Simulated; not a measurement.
# Interface layers in Al/LiH/Os, part 5 of 7

Aim: how does a layer inserted at one face change the conductance of Al/LiH/Os? The lower electrode is Al fcc(111), the upper one Os hcp(0001); the barrier is LiH rock salt(111) (H and H faces). In the first transport cell, after relaxation, the nearest pair of electrode and barrier is Al–H at 2.30 Å, at a slant, at the lower face and Os–H at 1.95 Å, at a slant, at the upper one. Added layers are forced onto the same net, whatever their own spacing. All share a net of side 2.835 Å, which strains the lower electrode by -0.8 %, the upper one by +3.1 % and the barrier by +0.0 %, against typed lattice constants near PBE's. The first steps treat the bulk electrodes alone.

PBE DFT, plane waves, PAW files (the session's first sound run).

So far, transmission at the Fermi level (a spin, zone mean): step 5 (transmission over a wide range of energy, inserted clean, atomic planes in the …) 0.00939; step 6 (conductance on a fine mesh, inserted clean, atomic planes in the barrier 9) 0.00768. Also channels of the lower lead: step 5 1.34; step 6 1.31.

## Step 8: T(E) of the junction, inserted 2 monolayer of Cr at the left face, gap between the electrodes 15.5 Å

This step: PBE DFT, plane waves, PAW files; ballistic transmission by layer matching between semi-infinite leads.

System of this step: Al/2 monolayer of Cr/LiH/Os. The cell holds 30 atoms: 8 Al, 2 Cr, 5 H, 4 Li and 11 Os. Its edges and angles: a = 2.835 Å, b = 2.835 Å, c = 67.277 Å, α = 90.0°, β = 90.0°, γ = 120.0°. Regions: left electrode, 8 atoms (8 Al); barrier, 11 atoms (2 Cr, 5 H and 4 Li); right electrode, 11 atoms (11 Os). Vacuum lies along c.

A wide window again for the changed junction, to set beside the clean one.

input.yaml

```yaml
crystal:
  lattice:
    - [2.835, 0.0, 0.0]
    - [-1.4175, 2.4551820197, 0.0]
    - [0.0, 0.0, 67.2773838786]
  atoms:
    - { symbol: Al, position: [0.66666667, 0.33333333, 0.1040468519] }
    - { symbol: Al, position: [0.0, 0.0, 0.1387713973] }
    - { symbol: Al, position: [0.33333333, 0.66666667, 0.1734959426] }
    - { symbol: Al, position: [0.66666667, 0.33333333, 0.2082204879] }
    - { symbol: Al, position: [0.0, 0.0, 0.2429450333] }
    - { symbol: Al, position: [0.33333333, 0.66666667, 0.2776695786] }
    - { symbol: Al, position: [0.66666667, 0.33333333, 0.3123941239] }
    - { symbol: Al, position: [0.0, 0.0, 0.347783643] }
    - { symbol: Cr, position: [0.33333333, 0.66666667, 0.3788831006], spin: 3.0 }
    - { symbol: Cr, position: [0.66666667, 0.33333333, 0.4030561802], spin: 3.0 }
    - { symbol: H, position: [0.0, 0.0, 0.4179320932] }
    - { symbol: Li, position: [0.33333333, 0.66666667, 0.4390662542] }
    - { symbol: H, position: [0.66666667, 0.33333333, 0.4548517866] }
    - { symbol: Li, position: [0.0, 0.0, 0.4736705334] }
    - { symbol: H, position: [0.33333333, 0.66666667, 0.4895856] }
    - { symbol: Li, position: [0.66666667, 0.33333333, 0.5079845789] }
    - { symbol: H, position: [0.0, 0.0, 0.5242002912] }
    - { symbol: Li, position: [0.33333333, 0.66666667, 0.5428895586] }
    - { symbol: H, position: [0.66666667, 0.33333333, 0.5623426346] }
    - { symbol: Os, position: [0.0, 0.0, 0.5782365586] }
    - { symbol: Os, position: [0.33333333, 0.66666667, 0.6097639031] }
    - { symbol: Os, position: [0.0, 0.0, 0.6415627081] }
    - { symbol: Os, position: [0.33333333, 0.66666667, 0.6733615131] }
    - { symbol: Os, position: [0.0, 0.0, 0.7051603181] }
    - { symbol: Os, position: [0.33333333, 0.66666667, 0.7369591231] }
    - { symbol: Os, position: [0.0, 0.0, 0.7687579281] }
    - { symbol: Os, position: [0.33333333, 0.66666667, 0.8005567331] }
    - { symbol: Os, position: [0.0, 0.0, 0.8323555381] }
    - { symbol: Os, position: [0.33333333, 0.66666667, 0.8641543431] }
    - { symbol: Os, position: [0.0, 0.0, 0.8959531481] }
magnetization:
  spin_polarized: true
kpoints:
  mp_grid: { grid: [12, 12, 1] }
scf:
  occupations: { method: fermi_dirac, width: 0.1 }
  max_iter: 150
hamiltonian:
  xc: pbe
output:
  transmission:
    kmesh: [18, 18]
    e_range: [-2.5, 2.5]
    de: 0.1
    leads: [[3, 4], [24, 26]]
  dos: { projected: true, e_range: [-6, 5], de: 0.05 }
  write_potential: true
  write_density: true
  volumetric_format: npy
  elf: true
```

Run with:

```
dft run input.yaml --threads 4 --pin off --max-ram 10240MiB --backend cpu --events-out ev --progress --plain --runs-dir out
```

Numbers of over 12 decimals in the logs are rounded to 6 here.

What it wrote:

```text
[...]
Crystal: 30 atoms, lattice volume = 468.280 Å³
Basis set: ecut = 420 eV, 9213 PW (Γ)
Bands: 156, of which v1, the nominal top of the filled ones, is band 123 counted from 1 (122 counted from 0)
Symmetry: 6 space group operations
[...]
k-points: 19 of 144 (time reversal used)
[...]
Starting moments: Σ|m| = 6 μB on 2 of 30 sites
[...]
SCF iter   1: F=—  HF=-137193.388328 eV  |F-HF|=—  |Δ(HF+E_count)|=         —  Δρ=7.26e-2 (↑7.26e-2 ↓3.79e-2)  dr2=3.32e2  dr2_m=9.06e0  M=0.750 μB ∫|m|=0.978 μB  β_m=0.30  ethr=3.10e-3  ⟨swp⟩=9.1  Hψ=27262  notcnv=0  defer=12
[...]
SCF iter  17: F=-137183.365737 eV  HF=-137183.365737 eV  |F-HF|=3.90e-8  |Δ(HF+E_count)|=    0.00e0  Δρ=4.61e-7 (↑4.61e-7 ↓3.12e-7)  dr2=4.02e-8  dr2_m=1.68e-10  M=-0.000 μB ∫|m|=0.000 μB  ethr=6.04e-12  ⟨swp⟩=11.1  Hψ=22394  notcnv=0
SCF 1 converged in 17 iterations: F = -137183.365737 eV  dr2 = 4.02e-8
[...]
transmission: 422 of 4218 steps passed
transmission: 845 of 4218 steps passed
[...]
transmission: 4218 of 4218 steps passed
Starting moments: Σ|m| = 54 μB on 13 of 30 sites
SCF iter   1: F=—  HF=-137164.252516 eV  |F-HF|=—  |Δ(HF+E_count)|=         —  Δρ=1.61e-1 (↑1.61e-1 ↓1.18e-1)  dr2=1.57e2  dr2_m=8.03e1  M=12.848 μB ∫|m|=13.191 μB  β_m=0.30  ethr=3.10e-3  ⟨swp⟩=7.9  Hψ=28696  notcnv=0
[...]
SCF iter   7: F=—  HF=-137181.638032 eV  |F-HF|=—  |Δ(HF+E_count)|=   7.77e-1  Δρ=2.95e-2 (↑2.83e-2 ↓2.95e-2)  dr2=2.39e0  dr2_m=3.57e0  M=4.499 μB ∫|m|=4.874 μB  β_m=0.30  ethr=2.85e-4  ⟨swp⟩=1.7  Hψ=6913  notcnv=0  defer=83
[...]
spin-set hold released at iteration 7 (site moments contracting): the magnetisation degrees of freedom join the quasi-Newton model from the next iteration; the mixer history was flushed
SCF iter   8: F=—  HF=-137182.174388 eV  |F-HF|=—  |Δ(HF+E_count)|=   5.36e-1  Δρ=2.48e-2 (↑2.37e-2 ↓2.48e-2)  dr2=1.58e0  dr2_m=2.51e0  M=3.674 μB ∫|m|=4.032 μB  β_m=0.42  ethr=2.85e-4  ⟨swp⟩=1.7  Hψ=6677  notcnv=0  defer=84
[...]
SCF iter  29: F=-137183.365737 eV  HF=-137183.365737 eV  |F-HF|=2.47e-9  |Δ(HF+E_count)|=  7.28e-10  Δρ=1.80e-7 (↑1.57e-7 ↓1.80e-7)  dr2=7.24e-10  dr2_m=4.14e-11  M=-0.000 μB ∫|m|=0.000 μB  ethr=6.68e-12  ⟨swp⟩=1.0  Hψ=12488  notcnv=0
SCF 2 converged in 29 iterations: F = -137183.365737 eV  dr2 = 7.24e-10
[...]
SCF converged after 17 iterations
Magnetization: -0.0000 μB (122.5000 up, 122.5000 down)
Absolute magnetization: 0.0001 μB (∫|ρ↑−ρ↓|, with the PAW one-centre terms)
[...]
Per-site moments (μB) at R_I (Å): [(-1.3461937119717518e-7, 1.169437), (-1.441540720750377e-7, 1.169437), (7.352112687183727e-8, 1.169437), (-1.4914477740489225e-7, 1.169437), (1.596909713906325e-7, 1.169437), (-2.510800228891782e-7, 1.169437), (5.495202732098477e-7, 1.169437), (-1.1742504654344135e-6, 1.095788), (1.4646185052791995e-5, 0.951788), (-3.9219482759054776e-5, 0.791388), (2.9157875060788525e-7, 0.791388), [...]
Free energy (F): -137183.365737 eV
[...]
Internal energy: -137182.885672 eV  (E = F + TS)
E sigma→0 (E₀):  -137183.125704 eV
Entropy (-TS):   -0.480065 eV (-16.002 meV/atom)
Fermi energy:    11.288357 eV
[...]
--- Band table (eV; the first three rows and the last of 38) ---
  k-point 0 ↑: bands = [... 119 lower, 10.0508, 10.1512, 10.1512, 10.3160, 10.5469, 10.5469, 10.5982, 11.0849, ... 29 higher]
  k-point 1 ↑: bands = [... 119 lower, 9.9904, 10.1018, 10.1519, 10.2625, 10.4712, 10.4847, 10.5639, 10.7630, ... 29 higher]
  k-point 2 ↑: bands = [... 119 lower, 10.0793, 10.1296, 10.1586, 10.2743, 10.5136, 10.5583, 10.5838, 10.9132, ... 29 higher]
  k-point 18 ↓: bands = [... 119 lower, 10.4826, 10.7422, 10.7742, 11.0216, 11.4046, 11.7063, 11.9759, 12.1230, ... 29 higher]
--- Transmission ---
  basis      : 61 plane waves across, 57 finite elements along
  points     : 37, standing for a mesh of 18 x 18
[...]
channels       : 1.336420e0 up, 1.336420e0 down
[...]
slowest decay  : 0.1094 /Å at (0.3333, 0.3333)
[...]
channels       : 1.265432e0 up, 1.265432e0 down
[...]
slowest decay  : 0.0544 /Å at (0.2778, 0.0556)
  junction   : crystal 0 to crystal 1, 14.48 to 47.07 Å
    transmission   : 5.978882e-3 up, 5.980553e-3 down
[...]
```

The job ended after 12 min (4 threads of Arm Neoverse V1, shared host; peak memory 3.8 GiB; 47 min of CPU time).

This step gave:

* free energy: -137183.3657 eV
* Fermi energy: 11.29 eV
* transmission at the Fermi level, spin up: 0.005979
* transmission at the Fermi level, spin down: 0.005981
* potential step in the lower lead: 12.8 meV
* potential step in the upper lead: 16.1 meV

Each spin. Table of transmission, zone mean by energy, zero at the Fermi level:

```
energy (eV)  transmission, up  transmission, down
      -2.50           0.00167             0.00167
      -2.30            2.2e-4              2.2e-4
      -2.00            6.4e-4              6.4e-4
      -1.80            4.3e-4              4.3e-4
      -1.50            3.6e-4              3.6e-4
      -1.30            2.3e-4              2.3e-4
      -1.10           0.00352             0.00352
      -0.80            8.5e-4              8.4e-4
      -0.60            7.8e-4              7.8e-4
      -0.40            8.3e-4              8.3e-4
      -0.10           0.00717             0.00717
       0.00           0.00598             0.00598
       0.10            0.0129              0.0129
       0.20            0.0568              0.0569
       0.40            0.0220              0.0220
       0.60           0.00862             0.00862
       0.80           0.00465             0.00465
       1.10           0.00205             0.00205
       1.30            0.0227              0.0227
       1.40            0.0693              0.0693
       1.50            0.0328              0.0328
       1.80            0.0758              0.0758
       2.00             0.104               0.104
       2.30             0.306               0.306
       2.50             0.240               0.240
```

Each spin. Table of open channels, zone mean by energy, zero at the Fermi level:

```
energy (eV)  lower lead, up  upper lead, up  lower lead, down  upper lead, down
    -2.5000            1.20            1.26              1.20              1.26
    -2.3000            1.10            1.17              1.10              1.17
    -2.0000            1.12            1.45              1.12              1.45
    -1.8000            1.05            1.60              1.05              1.60
    -1.5000            1.10            1.42              1.10              1.42
    -1.3000            1.15            1.29              1.15              1.29
    -1.0000            1.26            1.40              1.26              1.40
    -0.8000            1.24            1.38              1.24              1.38
    -0.5000            1.24            1.30              1.24              1.30
    -0.3000            1.26            1.27              1.26              1.27
     0.0000            1.34            1.27              1.34              1.27
     0.2000            1.34            1.27              1.34              1.27
     0.5000            1.45            1.19              1.45              1.19
     0.7000            1.48            1.32              1.48              1.32
     1.0000            1.52            1.15              1.52              1.15
     1.2000            1.54            1.67              1.54              1.67
     1.5000            1.56            1.82              1.56              1.82
     1.7000            1.67            1.95              1.67              1.95
     2.0000            1.67            1.71              1.67              1.71
     2.2000            1.71            1.81              1.71              1.81
     2.5000            1.74           0.991              1.74             0.991
```

Transmission over k1 and k2. At 0.0000 eV from the Fermi level, spin up; zeros and values more than six decades under the largest are shown at that floor.

log10 of the mean of each cell. Values, 12 rows by 16 columns:
```
-1.6 -1.6 -1.7 -2.5 -3.6 -3.8 -2.5 -1.6 -1.9 -1.5 -1.7 -2.7 -3.7 -3.7 -2.8 -1.7
-2.2 -1.8 -2.5 -2.9 -3.2 -2.8 -2.9 -2.7 -2.7 -1.8 -2.2 -2.9 -3.7 -5.9 -4.1 -2.9
-4.1 -3.5 -3.2 -2.6 -2.2 -2.4 -2.7 -2.3 -2.4 -2.6 -3.1 -3.9 -4.4 -4.0 -3.9 -3.8
-3.1 -3.7 -3.2 -2.5 -2.5 -3.0 -4.0 -3.6 -2.7 -2.5 -2.7 -3.0 -3.9 -3.1 -2.7 -2.7
-1.7 -1.8 -2.7 -2.6 -2.7 -3.9 -5.0 -4.9 -5.0 -4.6 -3.1 -2.6 -2.7 -2.4 -1.7 -1.5
-1.4 -1.7 -2.9 -2.7 -2.4 -2.9 -4.8 -5.1 -4.9 -5.0 -3.9 -2.5 -2.4 -2.7 -1.9 -1.7
-1.6 -1.5 -1.6 -2.5 -2.5 -2.5 -3.4 -4.9 -5.0 -5.0 -5.0 -3.5 -2.4 -2.6 -2.5 -1.6
-2.2 -1.9 -2.3 -2.8 -3.3 -2.7 -2.7 -3.1 -4.7 -5.2 -5.0 -3.5 -2.8 -2.6 -3.1 -2.7
-4.1 -3.5 -3.6 -3.7 -4.2 -4.0 -3.0 -2.3 -2.3 -2.6 -3.0 -2.4 -2.2 -2.6 -3.3 -3.7
-3.1 -3.6 -5.7 -5.9 -3.7 -3.1 -2.5 -2.4 -2.9 -2.6 -2.7 -2.5 -2.7 -3.5 -2.5 -2.4
-1.7 -2.0 -3.1 -4.1 -3.7 -2.7 -1.8 -1.4 -2.2 -1.8 -2.8 -4.2 -3.3 -2.4 -1.9 -1.5
-1.4 -1.5 -2.2 -3.3 -3.9 -2.9 -1.8 -1.5 -1.4 -1.5 -2.1 -3.3 -4.0 -2.8 -1.7 -1.6
```
Columns: k1 (b1) from -0.5 to 0.444; rows upwards: k2 (b2) from -0.5 to 0.444.

Open channels of the lower lead, spin up over k1 and k2. At 0.0000 eV from the Fermi level, spin up.

Values, 12 rows by 16 columns, each cell a mean:
```
1.93 1.48 2.00 1.56 1.00 1.00 1.52 1.96 1.41 2.00 2.00 2.15 1.59 1.44 2.19 2.04
1.41 2.00 1.78 1.19 1.00 1.00 1.00 1.30 1.41 2.00 1.78 1.78 1.59 0.56 1.37 1.96
1.00 1.00 1.00 1.00 1.00 1.00 1.00 1.00 1.00 1.00 1.00 1.00 1.00 1.22 1.59 1.37
1.00 1.00 1.00 1.00 1.00 1.00 1.00 1.00 1.00 1.00 1.00 1.00 1.00 1.22 2.11 2.04
2.00 1.85 1.22 1.00 1.00 1.00 1.00 1.00 1.00 1.00 1.00 1.00 1.00 1.67 2.00 2.00
1.93 1.48 1.67 1.00 1.00 1.00 1.00 1.00 1.00 1.00 1.00 1.00 1.00 1.22 1.85 1.41
2.00 2.00 2.00 1.56 1.00 1.00 1.00 1.00 1.00 1.00 1.00 1.00 1.00 1.00 1.52 1.96
1.41 2.00 1.78 1.19 1.00 1.00 1.00 1.00 1.00 1.00 1.00 1.00 1.00 1.00 1.00 1.30
1.07 1.81 2.11 1.37 1.00 1.00 1.00 1.00 1.00 1.00 1.00 1.00 1.00 1.00 1.00 1.00
1.07 1.52 0.78 0.63 1.37 1.22 1.52 1.67 1.00 1.00 1.00 1.00 1.00 1.00 1.52 1.67
2.00 2.15 2.22 1.19 1.93 2.22 2.00 2.00 1.70 1.85 1.22 1.00 1.00 1.67 2.00 1.70
2.00 2.00 1.78 1.19 1.19 1.33 1.85 2.00 1.70 2.00 1.67 1.00 1.00 1.22 1.85 1.70
```
Columns: k1 (b1) from -0.5 to 0.444; rows upwards: k2 (b2) from -0.5 to 0.444.

Open channels of the upper lead, spin up over k1 and k2. At 0.0000 eV from the Fermi level, spin up.

Values, 12 rows by 16 columns, each cell a mean:
```
1.15 2.04 1.00 1.00 0.81 0.67 0.93 1.00 2.19 1.00 1.00 1.00 1.00 1.00 1.00 1.00
1.00 1.00 1.00 0.70 0.52 0.67 0.93 0.41 1.00 1.00 1.00 1.00 1.00 1.00 1.00 1.00
1.00 0.93 0.56 1.07 2.00 2.00 2.00 2.00 1.85 0.74 0.89 0.81 1.00 1.00 1.00 1.00
1.00 0.78 0.33 1.44 2.00 2.00 2.00 2.00 2.00 1.93 1.33 0.52 0.70 1.00 1.00 1.00
1.00 1.00 0.89 1.26 2.00 2.00 2.00 2.00 2.00 2.00 2.00 1.70 0.96 0.89 1.00 1.00
2.33 2.04 0.89 1.26 2.00 2.00 2.00 2.00 2.59 2.00 2.00 2.00 1.63 1.11 1.00 2.19
1.00 1.00 1.00 0.70 1.07 1.89 2.00 2.00 2.00 2.00 2.00 2.00 2.00 0.89 0.85 1.00
1.00 1.00 1.00 1.00 0.63 1.00 1.85 2.00 2.00 2.00 2.00 2.00 2.00 1.33 0.48 0.93
1.00 1.00 1.00 1.00 1.00 0.56 0.85 1.30 2.00 2.00 2.00 2.00 2.00 1.11 0.41 0.93
1.00 1.00 1.00 1.00 1.00 1.00 1.00 0.70 1.26 0.81 1.33 1.33 0.96 0.67 0.93 1.00
1.00 1.00 1.00 1.00 1.00 1.00 1.00 1.00 1.59 1.00 0.78 0.33 0.70 1.00 1.00 1.59
2.19 1.00 1.00 1.00 1.00 1.00 1.00 1.00 2.78 1.00 1.00 1.00 1.00 1.00 1.00 1.59
```
Columns: k1 (b1) from -0.5 to 0.444; rows upwards: k2 (b2) from -0.5 to 0.444.

Transmission over k1 and k2. At 0.0000 eV from the Fermi level, spin dn; zeros and values more than six decades under the largest are shown at that floor.

log10 of the mean of each cell. Values, 12 rows by 16 columns:
```
-1.6 -1.6 -1.7 -2.5 -3.6 -3.8 -2.5 -1.6 -1.9 -1.5 -1.7 -2.7 -3.7 -3.7 -2.8 -1.7
-2.2 -1.8 -2.5 -2.9 -3.2 -2.8 -2.9 -2.7 -2.7 -1.8 -2.2 -2.9 -3.7 -5.9 -4.1 -2.9
-4.1 -3.5 -3.2 -2.6 -2.2 -2.4 -2.7 -2.3 -2.4 -2.6 -3.1 -3.9 -4.4 -4.0 -3.9 -3.8
-3.1 -3.7 -3.2 -2.5 -2.5 -3.0 -4.0 -3.6 -2.7 -2.5 -2.7 -3.0 -3.9 -3.1 -2.7 -2.7
-1.7 -1.8 -2.7 -2.6 -2.7 -3.9 -5.0 -4.9 -5.0 -4.6 -3.1 -2.6 -2.7 -2.4 -1.7 -1.5
-1.4 -1.7 -2.9 -2.7 -2.4 -2.9 -4.8 -5.1 -4.9 -5.0 -3.9 -2.5 -2.4 -2.7 -1.9 -1.7
-1.6 -1.5 -1.6 -2.5 -2.5 -2.5 -3.4 -4.9 -5.0 -5.0 -5.0 -3.5 -2.4 -2.6 -2.5 -1.6
-2.2 -1.9 -2.3 -2.8 -3.3 -2.7 -2.7 -3.1 -4.7 -5.2 -5.0 -3.5 -2.8 -2.6 -3.1 -2.7
-4.1 -3.5 -3.6 -3.7 -4.2 -4.0 -3.0 -2.3 -2.3 -2.6 -3.0 -2.4 -2.2 -2.6 -3.3 -3.7
-3.1 -3.6 -5.7 -5.9 -3.7 -3.1 -2.5 -2.4 -2.9 -2.6 -2.7 -2.5 -2.7 -3.5 -2.5 -2.4
-1.7 -2.0 -3.1 -4.1 -3.7 -2.7 -1.8 -1.4 -2.2 -1.8 -2.8 -4.2 -3.3 -2.4 -1.9 -1.5
-1.4 -1.5 -2.2 -3.3 -3.9 -2.9 -1.8 -1.5 -1.4 -1.5 -2.1 -3.3 -4.0 -2.8 -1.7 -1.6
```
Columns: k1 (b1) from -0.5 to 0.444; rows upwards: k2 (b2) from -0.5 to 0.444.

Open channels of the lower lead, spin down over k1 and k2. At 0.0000 eV from the Fermi level, spin dn.

Values, 12 rows by 16 columns, each cell a mean:
```
1.93 1.48 2.00 1.56 1.00 1.00 1.52 1.96 1.41 2.00 2.00 2.15 1.59 1.44 2.19 2.04
1.41 2.00 1.78 1.19 1.00 1.00 1.00 1.30 1.41 2.00 1.78 1.78 1.59 0.56 1.37 1.96
1.00 1.00 1.00 1.00 1.00 1.00 1.00 1.00 1.00 1.00 1.00 1.00 1.00 1.22 1.59 1.37
1.00 1.00 1.00 1.00 1.00 1.00 1.00 1.00 1.00 1.00 1.00 1.00 1.00 1.22 2.11 2.04
2.00 1.85 1.22 1.00 1.00 1.00 1.00 1.00 1.00 1.00 1.00 1.00 1.00 1.67 2.00 2.00
1.93 1.48 1.67 1.00 1.00 1.00 1.00 1.00 1.00 1.00 1.00 1.00 1.00 1.22 1.85 1.41
2.00 2.00 2.00 1.56 1.00 1.00 1.00 1.00 1.00 1.00 1.00 1.00 1.00 1.00 1.52 1.96
1.41 2.00 1.78 1.19 1.00 1.00 1.00 1.00 1.00 1.00 1.00 1.00 1.00 1.00 1.00 1.30
1.07 1.81 2.11 1.37 1.00 1.00 1.00 1.00 1.00 1.00 1.00 1.00 1.00 1.00 1.00 1.00
1.07 1.52 0.78 0.63 1.37 1.22 1.52 1.67 1.00 1.00 1.00 1.00 1.00 1.00 1.52 1.67
2.00 2.15 2.22 1.19 1.93 2.22 2.00 2.00 1.70 1.85 1.22 1.00 1.00 1.67 2.00 1.70
2.00 2.00 1.78 1.19 1.19 1.33 1.85 2.00 1.70 2.00 1.67 1.00 1.00 1.22 1.85 1.70
```
Columns: k1 (b1) from -0.5 to 0.444; rows upwards: k2 (b2) from -0.5 to 0.444.

ELF of down spins in the ca plane at fractional y = 0.667, with atoms of Al and Cr and Li and H and Os within 0.2 Å of it. It is the smooth field of the valence electrons, not physical close to the nuclei.

Ten even steps from '0' (0.23 × 1e-1) to '9' (9.98 × 1e-1), each cell a mean:
```
45665544454322321111343114897100021000289730
45665543454322321111343115897100011000289731
55554555653111222111232001565101577300266410
65433456642256423322220131022015999830122003
64322356641488723443310696000038999961000059
54322356641489722443310796000038999961000059
65433356641266423322220241011016999840122014
65544455653111122111231000464101588400256300
```
Columns run along c (16.0 Å, from fractional 0.31 to 0.55 of the cell), rows up along a (2.8 Å). Atoms in or near the plane, at fractional coordinates: Cr at (0.38, 0.33), Li at (0.44, 0.33), H at (0.49, 0.33), Li at (0.54, 0.33).

ELF in the ca plane at fractional y = 0.667, with atoms of Al and Cr and Li and H and Os within 0.2 Å of it. It is the smooth field of the valence electrons, not physical close to the nuclei.

Ten even steps from '0' (0.20 × 1e-1) to '9' (9.99 × 1e-1), each cell a mean:
```
44545566554455322331111244113798300012100169
44444566554455322331111244113798300011000169
55555554455554211122111232000466200377510147
55665433356652146522322221031012114899951022
66665322246651279832443320498100017999972000
66665322246651279832443320498100027999982000
55665433346652256522322220042011114999951012
55565554455654111122111232000365200488610146
```
Columns run along c (16.0 Å, from fractional 0.29 to 0.53 of the cell), rows up along a (2.8 Å). Atoms in or near the plane, at fractional coordinates: Cr at (0.38, 0.33), Li at (0.44, 0.33), H at (0.49, 0.33).

Electrostatic potential energy in the ca plane at fractional y = 0.667, with atoms of Al and Cr and Li and H and Os within 0.2 Å of it. With pseudopotentials it is smooth inside the atoms' cores, unlike the true potential.

Ten even steps from '0' (-27 eV) to '9' (13 eV), each cell a mean:
```
66799865689999987457999999999988999988999999
66799865689999987457999999999988999988999999
77899977789865788778999989999999999999999998
88999998998410268999998656899999989999999975
99999999997100048999997313799999824999999841
99999999997100048999997203799999813999999830
99999999998400168999998546899999988999999864
77899987899855688778999888999999999999999998
```
Columns run along c (16.0 Å, from fractional 0.31 to 0.55 of the cell; values clipped at the 3rd and 97th percentile), rows up along a (2.8 Å). Atoms in or near the plane, at fractional coordinates: Cr at (0.38, 0.33), Li at (0.44, 0.33), H at (0.49, 0.33), Li at (0.54, 0.33).

At the Fermi level the transmission is 0.0060 (up) and 0.0060 (down), as a zone mean for one spin on this coarse mesh. In the worse lead the potential repeats within 16 meV, which the program lets pass.

[end of part 5 of 7]

[Logs are printed without paths, hosts, clocks, repeated set-up lines and the standing remarks that a program may print on its own settings, such as how far it seeks lower states.]

[Hosts, paths, dates, database ids (printed as entryN), source tags and the programs' standing remarks are cut or masked in the printed files.]
